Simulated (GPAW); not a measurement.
## 1T-SnSTe monolayer: simulated STM images

Aim: Tersoff-Hamann images of 1T-SnSTe monolayer at several biases.

Main program and level: GPAW 26.7.0; GPAW, PAW setups; layer in a repeated cell with vacuum, relaxation of atoms and in-plane cell, in the first sound run; inputs show where later runs differ.

**1. The structure**

The cell holds 3 atoms: 1 Te, 1 Sn and 1 S. Its edges and angles: a = 3.742 Å, b = 3.742 Å, c = 18.430 Å, α = 90.0°, β = 90.0°, γ = 120.0°. Vacuum lies along c.

**2. Relaxation**

Forces are removed first; all later runs use this geometry.

Input file run.py:

```python
import json
import numpy as np
from ase import Atoms
from ase.filters import FrechetCellFilter
from ase.optimize import BFGS
from gpaw import GPAW, PW

slab = Atoms(
    ['Te', 'Sn', 'S'],
    positions=[
        [1.87114, 1.08030, 8.00000],
        [0.00000, 0.00000, 9.53610],
        [-0.00000, 2.16060, 10.43052]],
    cell=[[3.74228, 0.0, 0.0], [-1.87114, 3.24091, 0.0], [0.0, 0.0, 18.4305]],
    pbc=[True, True, True])

slab.calc = GPAW(mode=PW(600), xc='PBE', kpts={'size': (9, 9, 1), 'gamma': True},
                 occupations={'name': 'fermi-dirac', 'width': 0.05}, nbands='200%',
                 convergence={'density': 1e-05}, maxiter=200,
                 symmetry={'tolerance': 1e-3}, txt='slab.txt')
result = {}
# The in-plane cell is free; stress needs a cell that repeats along all three vectors
path = []
opt = BFGS(FrechetCellFilter(slab, mask=[1, 1, 0, 0, 0, 1]), maxstep=0.2)
opt.attach(lambda: path.append((slab.get_potential_energy(), slab.positions.tolist(), slab.get_forces().tolist())))
result['relaxed'] = bool(opt.run(fmax=0.02, steps=45))
result['path'] = path
result['cell'] = slab.cell.tolist()
print('in-plane lattice', slab.cell.cellpar().round(4)[[0, 1, 5]])
energy = slab.get_potential_energy()
fermi = slab.calc.get_fermi_level()
v = slab.calc.get_electrostatic_potential().mean((0, 1)) - fermi
n = slab.calc.get_pseudo_density().mean((0, 1))
L = slab.cell[2, 2]
z = np.arange(len(v)) * L / len(v)
low, high = slab.positions[:, 2].min(), slab.positions[:, 2].max()
below, above = np.interp([low - 5.8, high + 5.8], z, v)
slopes = [np.interp(x, z, np.gradient(v, z)) for x in (low - 5.8, high + 5.8)]
eps = np.array([[slab.calc.get_eigenvalues(k, s) for k in range(len(slab.calc.get_ibz_k_points()))]
                for s in range(slab.calc.get_number_of_spins())]) - fermi
top, bottom = eps[eps < 0].max(), eps[eps > 0].min()
dipole = slab.get_dipole_moment()[2]
print(f'energy {energy:.4f} eV, Fermi level {fermi:.4f} eV, dipole {dipole:.5f} e A')
print(f'potential 5.8 A off the faces, from the Fermi level: lower {below:.4f} eV, upper {above:.4f} eV')
print(f'slope of the potential there: lower {slopes[0]:.5f}, upper {slopes[1]:.5f} eV/A')
print(f'nearest levels on the mesh: {top:.4f} and {bottom:.4f} eV')
print('magnetic moment', round(slab.get_magnetic_moment(), 3))
result.update(energy=energy, fermi=fermi, dipole=dipole, below=below, above=above, slopes=slopes, edges=[top, bottom],
              z=z.tolist(), v=v.tolist(), n=n.tolist(), positions=slab.positions.tolist(),
              forces=slab.get_forces(apply_constraint=False).tolist(), moments=slab.get_magnetic_moments().tolist())
json.dump(result, open('result.json', 'w'))
```

Run with:

```bash
$ OMP_NUM_THREADS=1 OPENBLAS_NUM_THREADS=1 python run.py
```

The program printed:

```text
Step          Energy          fmax
BFGS:    0       -9.126367        5.613366
BFGS:    1      -10.440293        3.920552
BFGS:    2      -11.531922        1.581487
BFGS:    3      -11.674278        0.765818
BFGS:    4      -11.701943        0.462992
BFGS:    5      -11.718093        0.540238
BFGS:    6      -11.748849        0.543072
BFGS:    7      -11.779150        0.510885
BFGS:    8      -11.807724        0.597578
BFGS:    9      -11.820082        0.384041
BFGS:   10      -11.823953        0.198223
BFGS:   11      -11.826720        0.066272
BFGS:   12      -11.827176        0.018436
in-plane lattice [  3.8831   3.8831 120.    ]
energy -11.8238 eV, Fermi level -1.4519 eV, dipole -0.07194 e A
potential 5.8 A off the faces, from the Fermi level: lower 5.0556 eV, upper 5.2451 eV
slope of the potential there: lower -0.05387, upper -0.05394 eV/A
nearest levels on the mesh: -0.2228 and 0.0396 eV
magnetic moment 0.0
```

Run time: 19 min. Hardware: 1 thread of Arm Neoverse N1, shared host; peak memory 0.41 GiB.

Numbers from this step:

```
dipole along the normal                    : -0.07194 e·Å
levels nearest the Fermi level on the mesh : -0.2228, 0.03959 eV from the Fermi level
```

Electrostatic potential energy of an electron (without an applied field's), less the Fermi level, planar mean against z:

z (Å), electrostatic potential energy of an electron (without an applied field's), less the Fermi level, planar mean (eV) and a bar from the least value:
```
      0.0        5.2 ##############################
      0.5        5.1 ##############################
      1.0        5.1 ##############################
      1.5        5.1 ##############################
      2.0        5.0 #############################
      2.5        5.0 #############################
      3.0        5.0 #############################
      3.5        5.0 #############################
      4.0        4.9 #############################
      4.5        4.9 #############################
      5.0        4.8 #############################
      5.5        4.7 #############################
      6.0        4.2 ############################
      6.5        2.2 ##########################
      7.0       -4.7 ################
      7.5      -15.8 
      8.0       -9.6 #########
      8.5       -2.7 ###################
      9.0       -7.4 ############
      9.5      -14.5 ##
     10.0       -7.5 ############
     10.5       -6.8 #############
     11.0      -10.9 #######
     11.5        0.1 #######################
     12.0        4.3 ############################
     12.5        5.2 ##############################
     13.0        5.4 ##############################
     13.5        5.4 ##############################
     14.0        5.4 ##############################
     14.5        5.4 ##############################
     15.0        5.3 ##############################
     15.5        5.3 ##############################
     16.0        5.3 ##############################
     16.5        5.3 ##############################
     17.0        5.2 ##############################
     17.5        5.2 ##############################
     18.0        5.2 ##############################
```

The pseudo valence density, planar mean by z:

z (Å), pseudo valence density, planar mean (e/Å³) and a bar:
```
        4       0.00 
        5       0.00 
        6       0.03 ##
        7       0.24 ################
        8       0.27 #################
        9       0.46 ##############################
       10       0.46 ##############################
       11       0.28 ##################
       12       0.06 ####
       13       0.00 
       14       0.00 
       15       0.00
```

The relaxation lowered the energy of the cell by 2.70 eV (energies extrapolated to zero smearing; the optimiser's log prints free energies). The largest force left on a free atom is 0.018 eV/Å.

**3. The slab's potential**

The work function is the vacuum plateau of the electrostatic potential less the Fermi level; a dipole layer lets the two faces have plateaus of their own.

This step: GPAW, PAW setups; slab in vacuum (GPAW 26.7.0).

The cell differs from the one that the last finished run ended in (c 18.430 → 19.316 Å).

Input file run.py:

```python
import json
import numpy as np
from ase import Atoms
from ase.dft.stm import STM
from gpaw import GPAW, PW

slab = Atoms(
    ['Te', 'Sn', 'S'],
    positions=[
        [1.94155, 1.12095, 8.00000],
        [-0.00000, 0.00000, 9.89546],
        [-0.00000, 2.24190, 11.31573]],
    cell=[[3.8831, -0.0, 0.0], [-1.94155, 3.36287, 0.0], [0.0, 0.0, 19.3157]],
    pbc=[True, True, False])

slab.calc = GPAW(mode=PW(400), xc='PBE', kpts={'size': (9, 9, 1), 'gamma': True},
                 occupations={'name': 'fermi-dirac', 'width': 0.05}, nbands='200%',
                 convergence={'density': 1e-05}, maxiter=200,
                 poissonsolver={'dipolelayer': 'xy'},
                 symmetry={'tolerance': 1e-3}, txt='slab.txt')
result = {}
energy = slab.get_potential_energy()
fermi = slab.calc.get_fermi_level()
v = slab.calc.get_electrostatic_potential().mean((0, 1)) - fermi
n = slab.calc.get_pseudo_density().mean((0, 1))
L = slab.cell[2, 2]
z = np.arange(len(v)) * L / len(v)
low, high = slab.positions[:, 2].min(), slab.positions[:, 2].max()
below, above = np.interp([low - 5.8, high + 5.8], z, v)
slopes = [np.interp(x, z, np.gradient(v, z)) for x in (low - 5.8, high + 5.8)]
eps = np.array([[slab.calc.get_eigenvalues(k, s) for k in range(len(slab.calc.get_ibz_k_points()))]
                for s in range(slab.calc.get_number_of_spins())]) - fermi
top, bottom = eps[eps < 0].max(), eps[eps > 0].min()
dipole = slab.get_dipole_moment()[2]
print(f'energy {energy:.4f} eV, Fermi level {fermi:.4f} eV, dipole {dipole:.5f} e A')
print(f'potential 5.8 A off the faces, from the Fermi level: lower {below:.4f} eV, upper {above:.4f} eV')
print(f'slope of the potential there: lower {slopes[0]:.5f}, upper {slopes[1]:.5f} eV/A')
print(f'nearest levels on the mesh: {top:.4f} and {bottom:.4f} eV')
print('magnetic moment', round(slab.get_magnetic_moment(), 3))
result.update(energy=energy, fermi=fermi, dipole=dipole, below=below, above=above, slopes=slopes, edges=[top, bottom],
              z=z.tolist(), v=v.tolist(), n=n.tolist(), positions=slab.positions.tolist(),
              forces=slab.get_forces(apply_constraint=False).tolist(), moments=slab.get_magnetic_moments().tolist())

# Images need the states of the whole zone, up to time reversal
slab.calc = slab.calc.fixed_density(symmetry={'point_group': False}, txt='states.txt', nbands='260%',
                                    convergence={'bands': 'CBM+0.8'})
stm = STM(slab)
result['stm'] = []
for bias in [-0.5, 0.5]:
    height = high + 3.5
    current = stm.get_averaged_current(bias, height)
    x, y, h = stm.scan(bias, current)
    i, f = divmod(height / L * stm.ldos.shape[2], 1)
    I = abs((1 - f) * stm.ldos[:, :, int(i)] + f * stm.ldos[:, :, int(i) + 1])
    print(f'bias {bias} V: mean current at 3.5 A {current:.4e}, corrugation {np.ptp(h):.4f} A')
    result['stm'].append(dict(bias=bias, current=current, h=(h - high).tolist(), I=I.tolist()))
json.dump(result, open('result.json', 'w'))
```

The program printed:

```text
energy -11.6730 eV, Fermi level -1.6311 eV, dipole -0.05068 e A
potential 5.8 A off the faces, from the Fermi level: lower 4.8150 eV, upper 5.5128 eV
slope of the potential there: lower -0.00001, upper 0.00000 eV/A
nearest levels on the mesh: -0.2230 and 0.0396 eV
magnetic moment 0.0
bias -0.5 V: mean current at 3.5 A 8.6873e-07, corrugation 0.3426 A
bias 0.5 V: mean current at 3.5 A 2.6876e-06, corrugation 0.3285 A
```

Wall time 2.8 min (1 thread); peak memory 0.39 GiB.

Numbers from this step:

```
dipole along the normal                    : -0.05068 e·Å
levels nearest the Fermi level on the mesh : -0.2230, 0.03962 eV from the Fermi level
upper work function                        : 5.513 eV
lower work function                        : 4.815 eV
corrugation -0.5                           : 0.3426 Å
corrugation 0.5                            : 0.3285 Å
```

Table of electrostatic potential energy of an electron (without an applied field's), less the Fermi level, planar mean by z:

```tsv
z (Å)	electrostatic potential energy of an electron (without an applied field's), less the Fermi level, planar mean (eV)
0	5.16
1	4.82
2	4.82
3	4.82
4	4.81
5	4.80
6	4.61
7	1.52
8	-16.2
9	-2.74
10	-14.0
11	-8.18
12	1.29
13	5.32
14	5.50
15	5.51
16	5.51
17	5.51
18	5.51
19	5.45
```

Table of pseudo valence density, planar mean by z:

```tsv
z (Å)	pseudo valence density, planar mean (e/Å³)
4	3.3e-5
5	5.5e-4
6	0.00888
7	0.127
8	0.105
9	0.268
10	1.01
11	0.352
12	0.183
13	0.0108
14	4.8e-4
15	2.4e-5
```

Tip height over the top atom over a1 and a2. Sample bias -0.5 V, constant current at the mean current 3.5 Å over the top atom.

Values in Å, 12 rows by 16 columns, each cell a mean:
```
3.29 3.32 3.38 3.44 3.48 3.52 3.55 3.56 3.56 3.54 3.51 3.47 3.42 3.36 3.31 3.29
3.36 3.39 3.44 3.47 3.51 3.54 3.55 3.55 3.55 3.53 3.49 3.46 3.42 3.38 3.35 3.35
3.45 3.47 3.49 3.51 3.54 3.56 3.56 3.56 3.54 3.52 3.49 3.47 3.45 3.43 3.41 3.42
3.49 3.52 3.53 3.54 3.56 3.58 3.57 3.56 3.54 3.53 3.51 3.49 3.48 3.47 3.47 3.48
3.54 3.56 3.56 3.56 3.56 3.57 3.56 3.56 3.56 3.55 3.54 3.53 3.52 3.52 3.52 3.53
3.56 3.56 3.55 3.55 3.55 3.55 3.55 3.56 3.56 3.57 3.57 3.57 3.57 3.57 3.57 3.57
3.55 3.54 3.53 3.51 3.52 3.53 3.55 3.56 3.58 3.59 3.58 3.59 3.59 3.58 3.59 3.57
3.51 3.50 3.48 3.48 3.49 3.50 3.52 3.55 3.58 3.58 3.59 3.59 3.59 3.58 3.56 3.53
3.46 3.44 3.43 3.44 3.46 3.48 3.50 3.54 3.58 3.59 3.59 3.59 3.58 3.55 3.51 3.48
3.39 3.36 3.37 3.40 3.43 3.47 3.50 3.54 3.58 3.58 3.58 3.57 3.54 3.50 3.46 3.43
3.30 3.29 3.34 3.38 3.43 3.47 3.51 3.55 3.58 3.58 3.56 3.52 3.49 3.44 3.40 3.35
3.26 3.28 3.34 3.40 3.45 3.49 3.52 3.55 3.57 3.56 3.53 3.49 3.46 3.41 3.35 3.29
```
Columns: a1 from 0 to 0.944; rows upwards: a2 from 0 to 0.944.

Local density of states summed over the bias window over a1 and a2. Sample bias -0.5 V, constant height 3.5 Å over the top atom.

Ten even steps from '0' (0.45 × 1e-6 arbitrary) to '9' (1.09 × 1e-6 arbitrary):
```
001346788887643100
112456788876542111
234567788776543222
445677888776544323
566778998776654444
677789998777665556
788889988887766667
888888888888888888
888777788899999999
887777788999999999
776666778999999998
665556678999999987
544445668999999866
432344568999998654
211234568999986543
101224568999865422
001234678998764321
001245678887654210
```
Columns: a1 from 0 to 0.944; rows upwards: a2 from 0 to 0.944.

Tip height over the top atom over a1 and a2. Sample bias 0.5 V, constant current at the mean current 3.5 Å over the top atom.

Ten even steps from '_' (3.27 Å) to '@' (3.59 Å):
```
__..::==++**##%%@@@@%%##**++==::..__
..::--++**##%%%%@@%%%%##**++--::....
--==++****##%%%%%%%%##****++==--::::
++++****##%%%%@@%%%%##****++++======
****####%%%%@@@@%%%%####****++++++++
####%%%%%%@@@@@@%%%%%%####**********
%%%%%%%%@@@@@@@@%%%%%%%%############
@@@@@@%%%%%%%%%%@@@@@@%%%%%%%%%%%%%%
@@@@%%%%%%%%%%%%@@@@@@@@@@@@@@@@@@@@
@@%%%%######%%%%@@@@@@@@@@@@@@@@@@@@
%%####****####%%%%@@@@@@@@@@@@@@@@%%
##**********####%%@@@@@@@@@@@@@@%%##
**++++++++****##%%@@@@@@@@@@@@%%##**
++==--==++++**##%%@@@@@@@@@@%%##**++
--::::--==++**##%%@@@@@@@@%%##**++==
......::==++**##%%@@@@@@%%##**++==::
____..::==++**##%%@@@@%%##**++==::..
____..--++**##%%@@@@@@%%##**++--..__
```
Columns: a1 from 0 to 0.944; rows upwards: a2 from 0 to 0.944.

Local density of states summed over the bias window over a1 and a2. Sample bias 0.5 V, constant height 3.5 Å over the top atom.

Values in units of 1e-6 arbitrary, 12 rows by 16 columns, each cell a mean:
```
1.6 1.8 2.0 2.2 2.5 2.8 3.0 3.1 3.1 2.9 2.7 2.5 2.2 1.9 1.7 1.6
1.9 2.0 2.2 2.5 2.7 2.9 3.0 3.0 3.0 2.8 2.6 2.3 2.1 2.0 1.8 1.7
2.3 2.5 2.6 2.8 2.9 3.0 3.1 3.0 2.9 2.8 2.6 2.5 2.3 2.2 2.1 2.2
2.6 2.8 2.9 2.9 3.0 3.1 3.1 3.0 2.9 2.9 2.8 2.6 2.5 2.4 2.4 2.5
3.0 3.0 3.0 3.0 3.1 3.1 3.1 3.0 3.0 3.0 2.9 2.9 2.8 2.8 2.9 2.9
3.1 3.1 3.0 3.0 2.9 3.0 3.0 3.1 3.1 3.1 3.1 3.1 3.1 3.1 3.1 3.1
3.0 2.9 2.8 2.8 2.8 2.9 2.9 3.0 3.2 3.2 3.3 3.3 3.3 3.3 3.2 3.1
2.8 2.7 2.5 2.5 2.6 2.7 2.8 3.0 3.2 3.3 3.3 3.3 3.3 3.2 3.1 2.9
2.4 2.2 2.2 2.2 2.4 2.5 2.7 3.0 3.2 3.3 3.3 3.3 3.2 3.0 2.7 2.5
2.0 1.9 1.9 2.0 2.2 2.4 2.7 3.0 3.2 3.3 3.2 3.1 2.9 2.7 2.4 2.2
1.6 1.6 1.7 1.9 2.2 2.5 2.7 3.0 3.2 3.2 3.1 2.8 2.6 2.3 2.0 1.8
1.5 1.6 1.7 2.0 2.3 2.6 2.8 3.0 3.2 3.1 2.9 2.6 2.4 2.1 1.8 1.6
```
Columns: a1 from 0 to 0.944; rows upwards: a2 from 0 to 0.944.

The potential is flat to 1.3e-5 eV/Å where it is read, so the vacuum is wide enough.

**4. A changed run**

One more run, with changed settings.

Changes to run.py since step 3:

```diff
@@ -3,4 +3,3 @@
 from ase import Atoms
-from ase.dft.stm import STM
-from gpaw import GPAW, PW
+from gpaw import GPAW
 
@@ -15,5 +14,5 @@
 
-slab.calc = GPAW(mode=PW(400), xc='PBE', kpts={'size': (9, 9, 1), 'gamma': True},
+slab.calc = GPAW(mode='fd', h=0.4, xc='PBE', kpts={'size': (9, 9, 1), 'gamma': True},
                  occupations={'name': 'fermi-dirac', 'width': 0.05}, nbands='200%',
-                 convergence={'density': 1e-05}, maxiter=200,
+                 convergence={'density': 1e-05}, maxiter=100,
                  poissonsolver={'dipolelayer': 'xy'},
@@ -42,16 +41,2 @@
               forces=slab.get_forces(apply_constraint=False).tolist(), moments=slab.get_magnetic_moments().tolist())
-
-# Images need the states of the whole zone, up to time reversal
-slab.calc = slab.calc.fixed_density(symmetry={'point_group': False}, txt='states.txt', nbands='260%',
-                                    convergence={'bands': 'CBM+0.8'})
-stm = STM(slab)
-result['stm'] = []
-for bias in [-0.5, 0.5]:
-    height = high + 3.5
-    current = stm.get_averaged_current(bias, height)
-    x, y, h = stm.scan(bias, current)
-    i, f = divmod(height / L * stm.ldos.shape[2], 1)
-    I = abs((1 - f) * stm.ldos[:, :, int(i)] + f * stm.ldos[:, :, int(i) + 1])
-    print(f'bias {bias} V: mean current at 3.5 A {current:.4e}, corrugation {np.ptp(h):.4f} A')
-    result['stm'].append(dict(bias=bias, current=current, h=(h - high).tolist(), I=I.tolist()))
 json.dump(result, open('result.json', 'w'))
```

The program printed:

```text
energy -9.3813 eV, Fermi level -5.3129 eV, dipole -0.05377 e A
potential 5.8 A off the faces, from the Fermi level: lower 4.9406 eV, upper 5.6851 eV
slope of the potential there: lower -0.00001, upper 0.00000 eV/A
nearest levels on the mesh: -0.1025 and 0.0142 eV
magnetic moment 0.0
```

Run time: 19 s. Hardware: 1 thread; peak memory 0.14 GiB.

The run finished. A setting was moved off its sound value on purpose, so it serves as a test and not as the result.

The fault put into the input: a grid far too coarse (mode = "fd" and h = 0.4).

The two runs compared:

```tsv
quantity	this run	sound run	difference
dipole along the normal (e·Å)	-0.053775	-0.050679	-0.00310
upper work function (eV)	5.6851	5.5128	0.172
lower work function (eV)	4.9406	4.8150	0.126
```

One result that differs is the dipole along the normal, -0.0538 e·Å against -0.0507 e·Å.

**5. Outcome**

```
work function, upper and lower face : 5.513 and 4.815 eV
dipole along the normal             : -0.0507 e Å
corrugation at -0.5 V               : 0.343 Å
corrugation at 0.5 V                : 0.329 Å
```

The tip height varies by 0.33 to 0.34 Å over the cell, much the same at every bias tried. Negative sample bias images filled states, positive bias empty ones. The two faces differ by 0.70 eV, the step that the slab's dipole makes (e p/(ε0 A) gives 0.70 eV), so the dipole layer is needed. The images are of Tersoff-Hamann type: an s-wave tip, no tip-sample forces, heights closer than in a microscope. The starting lattice was a guess from atomic radii; the relaxation moved it by 4 %. The relaxation of atoms and cell ran in a fully periodic cell without the dipole layer, so the atoms of this polar layer felt a small spurious field. The layer's cell and atoms come from the relaxation; spin-orbit coupling and temperature are left out.

[Logs are printed without paths, hosts, clocks, repeated set-up lines and the standing remarks that a program may print on its own settings, such as how far it seeks lower states.]

[Hosts, paths, dates, database ids (printed as entryN), source tags and the programs' standing remarks are cut or masked in the printed files.]
